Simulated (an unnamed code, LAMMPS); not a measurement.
# Hybrid functionals on glassy 29TiO2-71Al2O3 (mol %) (137 atoms), part 2 of 3

Wanted: a ladder of functionals for glassy 29TiO2-71Al2O3 (mol %) (137 atoms) at one geometry.

unnamed code; Kohn-Sham DFT, PBE, PAW (set soft_2), plane waves.

The cell: 9 Ti, 44 Al and 84 O. The quench rate of 300 K/ps is orders of magnitude faster than experiment. The network of bonds at the start is that of the classical potential that made the cell. Sampling is at Γ alone, for a cell whose shortest periodic width is 12 Å.

So far. Step 3 (Plane-wave single point): The r.m.s. force component of 0.93 eV/Å and the pressure of 11 GPa set the scale for the differences below.

### 4. Functional HSE06

HSE06 mixes in a quarter of exact exchange at short range, which counters self-interaction, at a higher cost.

This step: Kohn-Sham DFT, HSE06, PAW (set soft_2), plane waves (unnamed code).

input.yaml

```yaml
crystal:
  lattice:
    - [11.5133, 0.0, 0.0]
    - [0.0, 11.5133, 0.0]
    - [0.0, 0.0, 11.5133]
  atoms:
    [... the 137 atom lines of step 3 ...]
kpoints:
  mp_grid: { grid: [1, 1, 1] }
hamiltonian:
  xc: hse06
scf:
  occupations: { method: gaussian, width: 0.025 }
output:
  forces: true
  stress: true
  populations: true
  dos:
    method: { smearing: { sigma: 0.08 } }
    de: 0.1
    projected: { site_lists: { Al: [Al], O: [O], Ti: [Ti] } }
  eigenvalues: true
```

Command:

```console
$ dft run input.yaml --threads 4 --pin off --max-ram 8192MiB --backend cpu --events-out ev --progress --plain --runs-dir out
```

Log:

```text
Warning: output.stress: scf.convergence.dr2_threshold = 1e-7 eV (the SCF's general default) is looser than the 1.6e-9 eV advised for a printed stress (1e-10 eV for each atom of the cell: 137, of which 16 are counted). What an SCF threshold leaves in a stress goes as its square root, and in the free energy as the threshold itself, and one threshold admits the most on a small cell: [...]
Warning: output.stress: scf.exx.energy_threshold = 1e-6 eV is looser than the 1.6e-7 eV advised for a stress under a hybrid functional (1e-8 eV for each atom of the cell: 137, of which 16 are counted). Every SCF of the exchange loop can meet its threshold on dr2 while the loop round them stops early: [...]
exact exchange: scf.exx.singularity resolves to wigner_seitz, which cuts the screened interaction at the faces of the exchange supercell's Wigner-Seitz cell, so that each pair interacts once, at the shortest of its separations (the periodic images that this leaves out come, [...]
[...]
Crystal: 137 atoms, lattice volume = 1526.158 Å³
Basis set: ecut = 420 eV, 29855 PW (Γ), exchange–correlation on 160×160×160 points (8 copies of the dense FFT grid, shifted against one another)
Bands: 509, of which v1, the nominal top of the filled ones, is band 372 counted from 1 (371 counted from 0)
Symmetry: 1 space group operations
[...]
k-points: 1
[...]
SCF iter   1: F=—  HF=-93983.156405 eV  |F-HF|=—  |Δ(HF+E_count)|=         —  Δρ=3.60e-3  dr2=2.54e-1  ethr=1.77e-3  ⟨swp⟩=20.0  Hψ=2765  notcnv=6
[...]
SCF iter   5: F=—  HF=-93983.162440 eV  |F-HF|=—  |Δ(HF+E_count)|=   6.51e-4  Δρ=2.85e-4  dr2=8.80e-4  ethr=1.17e-7  ⟨swp⟩=5.0  Hψ=1845  notcnv=0  defer=7
SCF iter   6: F=-93983.162784 eV  HF=-93983.162714 eV  |F-HF|=7.07e-5  |Δ(HF+E_count)|=   2.74e-4  Δρ=1.19e-4  dr2=1.20e-4  ethr=1.17e-7  ⟨swp⟩=5.0  Hψ=977  notcnv=0  defer=10
SCF 1 stopped early in 6 iterations: F = -93983.162784 eV  dr2 = 1.20e-4
[...]
Exchange kernel: α = 0.2500, screened, ω = 0.2079 Å⁻¹, Wigner–Seitz truncation, v(0) = 965.3622 eV·Å³, q-mesh 1×1×1, nearest image of the exchange supercell L = 11.51 Å, pair-density grid 60×60×60, without the augmentation charges, whose exchange is taken in its separable form (sized by the pseudopotential files, [...]
Frozen-core exchange: fock
SCF iter   1: F=—  HF=-93991.122727 eV  |F-HF|=—  |Δ(HF+E_count)|=         —  Δρ=1.68e-2  dr2=6.83e0  ethr=1.61e-7  ⟨swp⟩=20.0  Hψ=3275  notcnv=1
[...]
SCF iter   7: F=—  HF=-93989.773962 eV  |F-HF|=—  |Δ(HF+E_count)|=   4.21e-3  Δρ=3.25e-4  dr2=1.66e-3  ethr=1.61e-7  ⟨swp⟩=7.0  Hψ=1262  notcnv=0  defer=4
SCF iter   8: F=-93989.773599 eV  HF=-93989.773612 eV  |F-HF|=1.31e-5  |Δ(HF+E_count)|=   3.50e-4  Δρ=4.87e-5  dr2=7.23e-5  ethr=1.61e-7  ⟨swp⟩=5.0  Hψ=953  notcnv=0
SCF 2 stopped early in 8 iterations: F = -93989.773599 eV  dr2 = 7.23e-5
  Residual-converged pass: ⟨swp⟩=4.0  Hψ=1515  notcnv=0  max |occ|·‖R‖ = 4.9e-6 eV (tolerance 6.7e-6 eV)  dr2=7.44e-5  dr2_onsite=3.80e-6  max |Δocc| = 0.0e0
[...]
hybrid outer 1: dexx = +3.748e-1 eV, tail = 6.26e-4 eV
[...]
Frozen-core exchange: fock
SCF iter   1: F=—  HF=-93989.766804 eV  |F-HF|=—  |Δ(HF+E_count)|=         —  Δρ=8.08e-5  dr2=9.28e-5  ethr=4.21e-7  ⟨swp⟩=20.0  Hψ=1417  notcnv=0
[...]
SCF iter   6: F=—  HF=-93989.766797 eV  |F-HF|=—  |Δ(HF+E_count)|=   2.99e-7  Δρ=3.32e-6  dr2=2.17e-7  ethr=7.07e-12 (applied; sched 6.99e-12)  ⟨swp⟩=6.0  Hψ=1424  notcnv=0  defer=23
SCF iter   7: F=-93989.766797 eV  HF=-93989.766797 eV  |F-HF|=6.64e-9  |Δ(HF+E_count)|=   4.27e-8  Δρ=7.61e-7  dr2=8.00e-9  ethr=7.07e-12 (applied; sched 6.99e-12)  ⟨swp⟩=6.0  Hψ=1184  notcnv=0  defer=15
SCF 3 converged in 7 iterations: F = -93989.766797 eV  dr2 = 8.00e-9
[...]
hybrid outer 2: dexx = +8.742e-6 eV, tail = 1.39e-7 eV, Δε = 2.38e-3 eV (about 3.95e-5 eV left of the loop's levels), ΔF = 1.19e-2 eV/Å (tail 9.09e-4)
[...]
Frozen-core exchange: fock
SCF iter   1: F=—  HF=-93989.766797 eV  |F-HF|=—  |Δ(HF+E_count)|=         —  Δρ=1.36e-6  dr2=3.13e-8  ethr=9.32e-11  ⟨swp⟩=20.0  Hψ=1673  notcnv=9
[...]
SCF iter   2: F=-93989.766797 eV  HF=-93989.766797 eV  |F-HF|=4.42e-9  |Δ(HF+E_count)|=   7.65e-9  Δρ=6.05e-7  dr2=5.71e-9  ethr=6.43e-12 (applied; sched 3.89e-12)  ⟨swp⟩=5.0  Hψ=892  notcnv=0
SCF 4 converged in 2 iterations: F = -93989.766797 eV  dr2 = 5.71e-9
[...]
hybrid SCF converged: 3 outer / 17 inner (+6 warm-up), last move |dexx| = 4.23e-9 eV, tail = 1.23e-8 eV
Stability not checked: this state was not tested for a lower state beside it, because the functional holds exact exchange (a hybrid, or Hartree-Fock), whose exchange loop this test does not read (fock_operator; see scf.lower_state_search)
Free energy (F): -93989.766797 eV
Frozen-core exchange: fock
[...]
Internal energy: -93989.766797 eV  (E = F + TS)
E sigma→0 (E₀):  -93989.766797 eV
Fermi energy:    6.620132 eV
[...]
Σ components = -93989.766797   (vs F -93989.766797, Δ=1.46e-11)
--- Forces (eV/Å), atoms counted from 1 ---
  atom   1  Ti     1.32555389     0.69119868    -2.29771474
  atom   2  Ti    -0.73637400    -1.19331664    -0.78964382
  atom   3  Ti    -1.32531909     0.36840577     1.77526785
  atom   4  Ti     0.15431159    -0.33645696    -0.68695087
[...]
atom 137  O     -0.73176376     0.70846035     1.50610772
  max |Σ_I F_I| component: 1.97e-4 eV/Å
--- Stress (GPa, compression-positive) ---
        7.975475       2.401075      -0.183268
        2.401076       3.262711      -0.337327
       -0.183263      -0.337325       5.136464
  P = ⅓ Tr σ = 5.4582 GPa (54.582 kbar)
--- Band table (eV) ---
[...]
--- Löwdin populations: 137 sites ---
  site symbol       q [e]
     0     Ti     10.4217
     1     Ti     10.3536
     2     Ti     10.3527
[...]
136      O      6.7792
  spilling = 0.007571 (of n_electrons = 744.000000)
```

Wall time 8.8 min (4 threads of AMD EPYC 7R43, shared host); peak memory 6.3 GiB.

The program notes that the exchange threshold is loose for the stress and the SCF threshold is loose for the stress.

Forces differ from the reference by 125 meV/Å r.m.s., 14 % of their size; the pressure by -5.8 GPa and the gap by +1.8 eV. It took 8.8 min and 23 cycles; the reference's time can't be set against it, since the two runs asked for unlike analyses.

The run gave:

```yaml
free_energy: -93989.7668 eV
free_energy_per_atom: -686.0567 eV/atom
scf_cycles: 23
pressure: 5.458 GPa
r_m_s_force_component: 0.9303 eV/Å
longest_force: 3.537 eV/Å
fermi_energy: 6.62 eV
spacing_of_highest_filled_and_lowest_empty_level: 4.184 eV
spilling_of_the_projection: 0.007571
```

Length of the force by element and coordination:

```tsv
element	coordination	atoms	mean length of the force (eV/Å)	spread	least	most
Al	all	44	1.56	0.675	0.234	3.54
Al	4	35	1.66	0.664	0.466	3.54
Al	5	8	1.32	0.509	0.593	2.26
Al	6	1	0.234	0	0.234	0.234
O	all	84	1.34	0.677	0.157	3.13
O	2	25	1.41	0.778	0.157	3.13
O	3	57	1.29	0.632	0.366	2.67
O	4	2	1.71	0.199	1.51	1.91
Ti	all	9	1.95	0.765	0.780	3.12
Ti	4	3	1.69	0.705	0.907	2.62
Ti	5	5	2.35	0.531	1.61	3.12
Ti	6	1	0.780	0	0.780	0.780
```

Löwdin charges by element and coordination (they lack the spilled electrons, 0.041 e an atom on average):

```tsv
element	coordination	atoms	mean charge (e)	spread	least	most
Al	all	44	1.39	0.0324	1.32	1.46
Al	4	35	1.40	0.0296	1.35	1.46
Al	5	8	1.37	0.0255	1.35	1.42
Al	6	1	1.32	0	1.32	1.32
O	all	84	-0.835	0.0597	-0.935	-0.673
O	2	25	-0.816	0.078	-0.935	-0.673
O	3	57	-0.843	0.0485	-0.902	-0.705
O	4	2	-0.844	0.0125	-0.857	-0.832
Ti	all	9	1.61	0.0509	1.52	1.70
Ti	4	3	1.56	0.0319	1.52	1.59
Ti	5	5	1.64	0.0412	1.58	1.70
Ti	6	1	1.61	0	1.61	1.61
```

Density of states as counts of states in windows of 1 eV (from the Fermi level), total and the larger projections:

```tsv
from (eV)	to (eV)	total	O p	Ti d	Al p
-18	-10	0.0	0.0	0.0	0.0
-10	-9	17.6	13.4	0.2	1.0
-9	-8	44.0	33.6	1.3	3.1
-8	-7	57.3	44.8	2.3	6.1
-7	-6	80.2	65.1	4.2	7.0
-6	-5	89.7	77.1	4.3	5.0
-5	-4	88.1	80.1	2.7	2.7
-4	-3	78.6	73.6	1.5	1.6
-3	-2	48.1	45.7	0.5	0.9
-2	-1	0.5	0.4	0.0	0.0
-1	2	0.0	0.0	0.0	0.0
2	3	13.5	1.5	10.8	0.3
3	4	40.3	5.4	29.7	1.4
4	5	20.0	3.2	11.7	1.7
```

The curve was stored every 0.10 eV, coarse against its broadening of 0.08 eV, so these counts are rough.

Between -26 and -18 eV lie 168 more states.

The stored curve holds about 672 of the 744 electrons; the rest, give or take the few that broadening carries across the Fermi level, lie in deeper levels below its range.

The levels nearest the highest filled one (over half full), pooled over k-points and spins:

```tsv
level less the highest filled one (eV)	occupation
-0.329	2
-0.299	2
-0.282	2
-0.178	2
-0.0279	2
0	2
4.18	0
4.63	0
4.72	0
4.89	0
4.94	0
4.98	0
```

### 5. Functional r2SCAN (500 eV)

The meta-GGA r2SCAN uses the kinetic energy density as well as the density and its gradient. Besides, the cutoff goes from 420 to 500 eV.

This step: Kohn-Sham DFT, r2SCAN, PAW (set soft_2), plane waves (unnamed code).

input.yaml: that of step 4 with these lines changed.

```diff
@@ -10,3 +10,3 @@
 hamiltonian:
-  xc: hse06
+  xc: r2scan
 scf:
```

Log:

```text
[...]
Crystal: 137 atoms, lattice volume = 1526.158 Å³
Basis set: ecut = 500 eV, 38641 PW (Γ), exchange–correlation on 360×360×360 points (64 copies of the dense FFT grid, shifted against one another)
Bands: 509, of which v1, the nominal top of the filled ones, is band 372 counted from 1 (371 counted from 0)
Symmetry: 1 space group operations
[...]
k-points: 1
[...]
SCF iter   1: F=—  HF=-94274.763016 eV  |F-HF|=—  |Δ(HF+E_count)|=         —  Δρ=1.36e-2  dr2=3.57e0  dr2_τ=9.39e0  ethr=1.77e-3  ⟨swp⟩=6.0  Hψ=2220  notcnv=0  defer=29
[...]
SCF iter  11: F=—  HF=-94278.688269 eV  |F-HF|=—  |Δ(HF+E_count)|=   5.53e-8  Δρ=2.84e-6  dr2=1.28e-7  dr2_τ=2.02e-8  ethr=1.34e-11  ⟨swp⟩=14.0  Hψ=2869  notcnv=0
SCF iter  12: F=-94278.688269 eV  HF=-94278.688269 eV  |F-HF|=2.72e-9  |Δ(HF+E_count)|=   1.00e-8  Δρ=7.64e-7  dr2=1.01e-8  dr2_τ=8.86e-10  ethr=1.34e-11  ⟨swp⟩=3.0  Hψ=1257  notcnv=0
SCF 1 converged in 12 iterations: F = -94278.688269 eV  dr2 = 1.01e-8
[...]
SCF converged after 12 iterations
Free energy (F): -94278.688269 eV
[...]
Internal energy: -94278.688269 eV  (E = F + TS)
E sigma→0 (E₀):  -94278.688269 eV
Fermi energy:    6.760550 eV
[...]
Σ components = -94278.688269   (vs F -94278.688269, Δ=0.00e0)
--- Forces (eV/Å), atoms counted from 1 ---
  atom   1  Ti     1.06123272     0.59473000    -2.32390721
  atom   2  Ti    -0.77175436    -1.00955889    -0.89463427
  atom   3  Ti    -1.26887193     0.40334056     1.81164972
  atom   4  Ti     0.11978559    -0.24627815    -0.75000126
[...]
atom 137  O     -0.53978498     0.63996430     1.49842796
  max |Σ_I F_I| component: 1.92e-4 eV/Å
--- Stress (GPa, compression-positive) ---
        8.692502       2.419586      -0.202707
        2.419614       3.892590      -0.182015
       -0.202685      -0.181991       6.007779
  P = ⅓ Tr σ = 6.1976 GPa (61.976 kbar)
--- Band table (eV) ---
[...]
--- Löwdin populations: 137 sites ---
  site symbol       q [e]
     0     Ti     10.5099
     1     Ti     10.4450
     2     Ti     10.4477
[...]
136      O      6.7588
  spilling = 0.007365 (of n_electrons = 744.000000)
```

Run time: 61 s. Hardware: 4 threads; peak memory 4.8 GiB.

Forces differ from the reference by 82 meV/Å r.m.s., 8.8 % of their size; the pressure by -5.0 GPa and the gap by +0.38 eV. It took 61 s and 12 cycles; the reference's time can't be set against it, since the two runs asked for unlike analyses.

### 6. Functional LDA

LDA has no gradient correction and tends to overbind.

This step: Kohn-Sham DFT, LDA, PAW (set soft_2), plane waves (unnamed code).

input.yaml: that of step 5 with these lines changed.

```diff
@@ -10,3 +10,3 @@
 hamiltonian:
-  xc: r2scan
+  xc: lda
 scf:
```

Log:

```text
[...]
Crystal: 137 atoms, lattice volume = 1526.158 Å³
Basis set: ecut = 420 eV, 29855 PW (Γ)
Bands: 509, of which v1, the nominal top of the filled ones, is band 372 counted from 1 (371 counted from 0)
Symmetry: 1 space group operations
[...]
k-points: 1
[...]
SCF iter   1: F=—  HF=-91446.461342 eV  |F-HF|=—  |Δ(HF+E_count)|=         —  Δρ=1.60e-2  dr2=3.80e0  ethr=1.77e-3  ⟨swp⟩=6.0  Hψ=2213  notcnv=0  defer=32
[...]
SCF iter  11: F=—  HF=-91445.435102 eV  |F-HF|=—  |Δ(HF+E_count)|=   4.04e-8  Δρ=4.40e-6  dr2=3.15e-7  ethr=1.71e-10  ⟨swp⟩=2.0  Hψ=746  notcnv=0  defer=130
SCF iter  12: F=-91445.435102 eV  HF=-91445.435102 eV  |F-HF|=4.54e-8  |Δ(HF+E_count)|=   2.19e-8  Δρ=1.99e-6  dr2=7.04e-8  ethr=1.34e-11  ⟨swp⟩=13.0  Hψ=2778  notcnv=0
SCF 1 converged in 12 iterations: F = -91445.435102 eV  dr2 = 7.04e-8
[...]
SCF converged after 12 iterations
Free energy (F): -91445.435102 eV
[...]
Internal energy: -91445.435102 eV  (E = F + TS)
E sigma→0 (E₀):  -91445.435102 eV
Fermi energy:    6.537849 eV
[...]
Σ components = -91445.435102   (vs F -91445.435102, Δ=0.00e0)
--- Forces (eV/Å), atoms counted from 1 ---
  atom   1  Ti     1.13206236     0.62220294    -2.12253219
  atom   2  Ti    -0.68176144    -1.00904328    -0.83560851
  atom   3  Ti    -1.21013981     0.42607391     1.77969990
  atom   4  Ti     0.18684723    -0.29882775    -0.63695339
[...]
atom 137  O     -0.80324294     0.76131567     1.40455416
  max |Σ_I F_I| component: 1.28e-4 eV/Å
--- Stress (GPa, compression-positive) ---
        4.088408       2.222589      -0.198369
        2.222589      -0.315150      -0.259076
       -0.198369      -0.259076       1.544107
  P = ⅓ Tr σ = 1.7725 GPa (17.725 kbar)
--- Band table (eV) ---
[...]
--- Löwdin populations: 137 sites ---
  site symbol       q [e]
     0     Ti     10.6409
     1     Ti     10.5785
     2     Ti     10.5811
[...]
136      O      6.6907
  spilling = 0.007321 (of n_electrons = 744.000000)
```

Elapsed: 27 s, on 4 threads; peak memory 2.2 GiB.

Forces differ from the reference by 123 meV/Å r.m.s., 13 % of their size; the pressure by -9.5 GPa and the gap by -0.064 eV.

### 7. Functional PBE0

PBE0 mixes in a quarter of exact exchange at all ranges.

This step: Kohn-Sham DFT, PBE0, PAW (set soft_2), plane waves (unnamed code).

input.yaml: that of step 6 with these lines changed.

```diff
@@ -10,3 +10,3 @@
 hamiltonian:
-  xc: lda
+  xc: pbe0
 scf:
```

Log:

```text
[...]
Crystal: 137 atoms, lattice volume = 1526.158 Å³
Basis set: ecut = 420 eV, 29855 PW (Γ), exchange–correlation on 160×160×160 points (8 copies of the dense FFT grid, shifted against one another)
Bands: 509, of which v1, the nominal top of the filled ones, is band 372 counted from 1 (371 counted from 0)
Symmetry: 1 space group operations
[...]
k-points: 1
[...]
SCF iter   1: F=—  HF=-93983.229792 eV  |F-HF|=—  |Δ(HF+E_count)|=         —  Δρ=3.60e-3  dr2=2.54e-1  ethr=1.77e-3  ⟨swp⟩=20.0  Hψ=2763  notcnv=6
[...]
SCF iter   5: F=—  HF=-93983.236230 eV  |F-HF|=—  |Δ(HF+E_count)|=   6.48e-4  Δρ=2.85e-4  dr2=8.77e-4  ethr=1.16e-7  ⟨swp⟩=4.0  Hψ=1837  notcnv=0  defer=7
SCF iter   6: F=-93983.236578 eV  HF=-93983.236508 eV  |F-HF|=7.00e-5  |Δ(HF+E_count)|=   2.78e-4  Δρ=1.20e-4  dr2=1.21e-4  ethr=1.16e-7  ⟨swp⟩=4.0  Hψ=970  notcnv=0  defer=10
SCF 1 stopped early in 6 iterations: F = -93983.236578 eV  dr2 = 1.21e-4
[...]
Frozen-core exchange: fock
SCF iter   1: F=—  HF=-94008.001812 eV  |F-HF|=—  |Δ(HF+E_count)|=         —  Δρ=1.61e-2  dr2=6.22e0  ethr=1.63e-7  ⟨swp⟩=20.0  Hψ=3239  notcnv=1
[...]
SCF iter   8: F=—  HF=-94006.847622 eV  |F-HF|=—  |Δ(HF+E_count)|=   5.34e-4  Δρ=1.35e-4  dr2=3.55e-4  ethr=1.59e-8  ⟨swp⟩=7.0  Hψ=1307  notcnv=0  defer=5
SCF iter   9: F=-94006.847507 eV  HF=-94006.847559 eV  |F-HF|=5.20e-5  |Δ(HF+E_count)|=   6.36e-5  Δρ=5.51e-5  dr2=7.92e-5  ethr=1.59e-8  ⟨swp⟩=5.0  Hψ=1136  notcnv=0
SCF 2 stopped early in 9 iterations: F = -94006.847507 eV  dr2 = 7.92e-5
[...]
hybrid outer 1: dexx = +5.010e-1 eV, tail = 7.14e-4 eV
Frozen-core exchange: fock
SCF iter   1: F=—  HF=-94006.841307 eV  |F-HF|=—  |Δ(HF+E_count)|=         —  Δρ=6.33e-5  dr2=4.16e-5  ethr=4.80e-7  ⟨swp⟩=20.0  Hψ=1321  notcnv=2
[...]
SCF iter   6: F=—  HF=-94006.841316 eV  |F-HF|=—  |Δ(HF+E_count)|=   1.02e-8  Δρ=1.59e-6  dr2=4.67e-8  ethr=1.99e-11  ⟨swp⟩=6.0  Hψ=1266  notcnv=0  defer=17
SCF iter   7: F=-94006.841316 eV  HF=-94006.841316 eV  |F-HF|=6.68e-9  |Δ(HF+E_count)|=   7.25e-9  Δρ=6.75e-7  dr2=7.54e-9  ethr=6.70e-12 (applied; sched 5.51e-12)  ⟨swp⟩=4.0  Hψ=942  notcnv=0  defer=18
SCF 3 converged in 7 iterations: F = -94006.841316 eV  dr2 = 7.54e-9
[...]
Frozen-core exchange: fock
SCF iter   1: F=—  HF=-94006.841316 eV  |F-HF|=—  |Δ(HF+E_count)|=         —  Δρ=1.82e-6  dr2=4.72e-8  ethr=1.14e-10  ⟨swp⟩=20.0  Hψ=1581  notcnv=6
[...]
SCF iter   3: F=-94006.841316 eV  HF=-94006.841316 eV  |F-HF|=7.42e-10  |Δ(HF+E_count)|=   2.53e-9  Δρ=5.01e-7  dr2=1.10e-9  ethr=6.79e-12 (applied; sched 2.29e-12)  ⟨swp⟩=4.0  Hψ=921  notcnv=0  defer=12
SCF 4 converged in 3 iterations: F = -94006.841316 eV  dr2 = 1.10e-9
[...]
Free energy (F): -94006.841316 eV
Frozen-core exchange: fock
[...]
Internal energy: -94006.841316 eV  (E = F + TS)
E sigma→0 (E₀):  -94006.841316 eV
Fermi energy:    6.604973 eV
[...]
Σ components = -94006.841316   (vs F -94006.841316, Δ=0.00e0)
--- Forces (eV/Å), atoms counted from 1 ---
  atom   1  Ti     1.32803745     0.69081111    -2.29639630
  atom   2  Ti    -0.73967788    -1.19868604    -0.79409393
  atom   3  Ti    -1.32200460     0.36323967     1.77429722
  atom   4  Ti     0.16061283    -0.33735550    -0.68490030
[...]
atom 137  O     -0.72836447     0.70553011     1.50372883
  max |Σ_I F_I| component: 1.14e-4 eV/Å
--- Stress (GPa, compression-positive) ---
        7.876478       2.402711      -0.184257
        2.402713       3.164546      -0.328787
       -0.184248      -0.328784       5.042969
  P = ⅓ Tr σ = 5.3613 GPa (53.613 kbar)
--- Band table (eV) ---
[...]
--- Löwdin populations: 137 sites ---
  site symbol       q [e]
     0     Ti     10.4189
     1     Ti     10.3507
     2     Ti     10.3497
[...]
136      O      6.7796
  spilling = 0.007563 (of n_electrons = 744.000000)
```

It took 9.8 min on 4 threads; peak memory 6.3 GiB.

Forces differ from the reference by 126 meV/Å r.m.s., 14 % of their size; the pressure by -5.9 GPa and the gap by +2.5 eV. It took 9.8 min and 25 cycles; the reference's time can't be set against it, since the two runs asked for unlike analyses.

(Part 2 of 3 ends here.)

[Logs are printed without paths, hosts, clocks, repeated set-up lines and the standing remarks that a program may print on its own settings, such as how far it seeks lower states.]

[Hosts, paths, dates, database ids (printed as entryN), source tags and the programs' standing remarks are cut or masked in the printed files.]
